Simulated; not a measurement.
# Simulated STM of Co monolayer on Au(111), started ferromagnetic, part 2 of 2

Aim: Tersoff-Hamann images and vacuum spectra of Co monolayer on Au(111), started ferromagnetic.

Plane-wave DFT, PBE, built-in PAW (the session's first sound run).

So far, work function, upper face (eV): step 2 (relaxation) 4.82; step 3 (band densities for the images) 4.86.

### Step 5. A changed input: scf.algorithm = "density_mixing"

Another changed input: it repeats the earlier run that gave the images with scf.algorithm to density_mixing; its output block differs too.

Contents of input.yaml:

```yaml
crystal:
  lattice:
    - [5.7699913345, 0.0, 0.0]
    - [1.4424978336, 2.4984795376, 0.0]
    - [0.0, 0.0, 26.3184333447]
  atoms:
    - { symbol: Au, position: [0.33333333, 0.66666667, 0.3229675524] }
    - { symbol: Au, position: [0.83333333, 0.66666667, 0.3229675524] }
    - { symbol: Au, position: [0.0, 0.0, 0.412470946] }
    - { symbol: Au, position: [0.5, 0.0, 0.412470946] }
    - { symbol: Au, position: [0.1652879829, 0.3364150779, 0.5059365135] }
    - { symbol: Au, position: [0.6652879829, 0.3364150779, 0.5059365135] }
    - { symbol: Au, position: [0.3299926592, 0.674716594, 0.5999327404] }
    - { symbol: Au, position: [0.8299926592, 0.674716594, 0.5999327404] }
    - { symbol: Co, position: [-0.0031836325, 0.007951471, 0.679219648], spin: 3.0 }
    - { symbol: Co, position: [0.4968163675, 0.007951471, 0.679219648], spin: 3.0 }
magnetization:
  spin_polarized: true
kpoints:
  mp_grid: { grid: [12, 24, 1] }
hamiltonian:
  xc: pbe
scf:
  occupations: { method: fermi_dirac, width: 0.05 }
  convergence: { dr2_threshold: 1.0e-09 }
  n_extra_bands: 22
  algorithm: density_mixing
efield:
  axis: 3
  dipole_correction: true
  ramp_position: 0.97
  ramp_width: 0.06
output:
  band_densities: [{ e_range: [-1.0, 0] }, { e_range: [0, 1.0] }]
  write_potential: true
  write_density: true
  volumetric_format: npy
```

Started as:

```
> dft run input.yaml --threads 4 --pin off --max-ram 12288MiB --backend cpu --events-out ev --progress --plain --runs-dir out
```

The job ended after 28 min (4 threads of Arm Neoverse V2, shared host; peak memory 11 GiB; 1.9 h of CPU time).

The tip height over the top atom is 3.50 Å all over the map of a1 and a2.

Tip height over the top atom over a1 and a2. Constant current at the density 1.380e-04 e/Å^3, sample bias -1 V, tip polarisation 0.4 along the up spin.

Ten even steps from '0' (3.4960 Å) to '9' (3.5060 Å):
```
99853224799985322479
99954224599995422459
99974223589997422358
89974323478997432347
78854322357885432235
57754322345775432234
45554220234555422023
34443220223444322022
23333220222333322022
22222222222222222222
20000222222000022222
20000023332000002333
32000023443200002344
42000024554200002455
54200034555420003455
75300035777530003577
85420035788542003578
98530035899853003589
99542235899954223589
99753235799975323579
```
Columns: a1 from 0 to 0.95; rows upwards: a2 from 0 to 0.95.

Tip height over the top atom over a1 and a2. Constant current at the density 1.708e-04 e/Å^3, sample bias +1 V.

Ten even steps from '_' (3.487 Å) to '@' (3.521 Å):
```
@@@@##++::..::==**%%@@@@##++::..::==**%%
%%%%##++--....--++##%%%%##++--....--++##
##%%##++--....::==**##%%##++--....::==**
**##**++--......--++**##**++--......--++
++++++==::..__..::--++++++==::..__..::--
======--::..____..::======--::..____..::
::------::..____..::::------::..____..::
::::::::::..........::::::::::..........
........................................
....____....::::::::....____....::::::::
::..______..::::--::::..______..::::--::
::..______..::--==--::..______..::--==--
--::______..--==++++--::______..--==++++
++--..____..--++****++--..____..--++****
**==::____..--++####**==::____..--++####
##++--..__..--**##%%##++--..__..--**##%%
%%##==::....--**%%@@%%##==::....--**%%@@
@@%%++--....--++%%@@@@%%++--....--++%%@@
@@%%**==::..::++##@@@@%%**==::..::++##@@
@@@@##==::..::==##@@@@@@##==::..::==##@@
```
Columns: a1 from 0 to 0.95; rows upwards: a2 from 0 to 0.95.

Tip height over the top atom over a1 and a2. Constant current at the density 1.820e-04 e/Å^3, sample bias +1 V, tip polarisation 0.4 along the up spin.

Ten even steps from '0' (3.490 Å) to '9' (3.518 Å):
```
99752113689975211368
88752112578875211257
78752112467875211246
67652101356765210135
56542100235654210023
34432100123443210012
23332100112333210011
12221100111222110011
11111111111111111111
11001111111100111111
10000122221000012222
21000123332100012333
32000124543200012454
53100135665310013566
64200135676420013567
75310135787531013578
86420135788642013578
97521135799752113579
98631125799863112579
98742124799874212479
```
Columns: a1 from 0 to 0.95; rows upwards: a2 from 0 to 0.95.

```tsv
quantity	this run	earlier run	difference
work function, upper face (eV)	4.858	4.858	-2.6e-12
work function, lower face (eV)	5.148	5.148	3.2e-12
dipole along the normal (e·Å)	0.02304	0.02304	4.7e-13
total moment (μB)	3.786	3.786	-2.0e-13
decay constant at -1 V (Å⁻¹)	1.192	1.192	-1.0e-10
corrugation at -1 V, setpoint from 3.5 Å (Å)	0.006618	0.006618	3.9e-12
corrugation at -1 V, setpoint from 3.5 Å, polarised tip (Å)	0.01029	0.01029	2.4e-12
decay constant at +1 V (Å⁻¹)	1.075	1.075	6.4e-6
corrugation at +1 V, setpoint from 3.5 Å (Å)	0.03341	0.03341	-6.3e-7
```

Nothing in the table moves by 0.01 in its unit (for the dipole 0.5 % and 5e-5 e·Å).

### Step 6. What came out

| Property | Result |
| --- | --- |
| work function | 4.86 eV |
| filled states, sample bias -0.3 V, setpoint the mean density at 3.5 Å | corrugation 0.044 Å, highest over Co |
| filled states, sample bias -1 V, setpoint the mean density at 3.5 Å | corrugation 0.0066 Å, too flat to name a site |
| filled states, sample bias -2 V, setpoint the mean density at 3.5 Å | corrugation 0.011 Å, highest over Co |
| empty states, sample bias +0.3 V, setpoint the mean density at 3.5 Å | corrugation 0.051 Å, highest over Co |
| empty states, sample bias +1 V, setpoint the mean density at 3.5 Å | corrugation 0.033 Å, highest over Co |
| empty states, sample bias +2 V, setpoint the mean density at 3.5 Å | corrugation 0.030 Å, highest over Co |

The bright spots lie over Co in the filled states and over Co in the empty states, with corrugations from 0.0066 to 0.051 Å. Between 3 and 5 Å the density falls as exp(−2κz) with κ from 1.04 to 1.22 Å⁻¹, so the current drops by a factor of 7.9 to 12 per ångström. A spin-polarised tip changes the corrugation; over all biases run the largest change is from 0.051 to 0.038 Å. The Tersoff-Hamann model takes an s-wave tip and leaves out forces between tip and sample. The in-plane cell was held at the value typed in, not relaxed. The magnetic order is the one reached from the typed start; other orders were not compared. Spin-orbit coupling is left out, which matters for the bands of elements this heavy.

[Logs are printed without paths, hosts, clocks, repeated set-up lines and the standing remarks that a program may print on its own settings, such as how far it seeks lower states.]

[Hosts, paths, dates, database ids (printed as entryN), source tags and the programs' standing remarks are cut or masked in the printed files.]
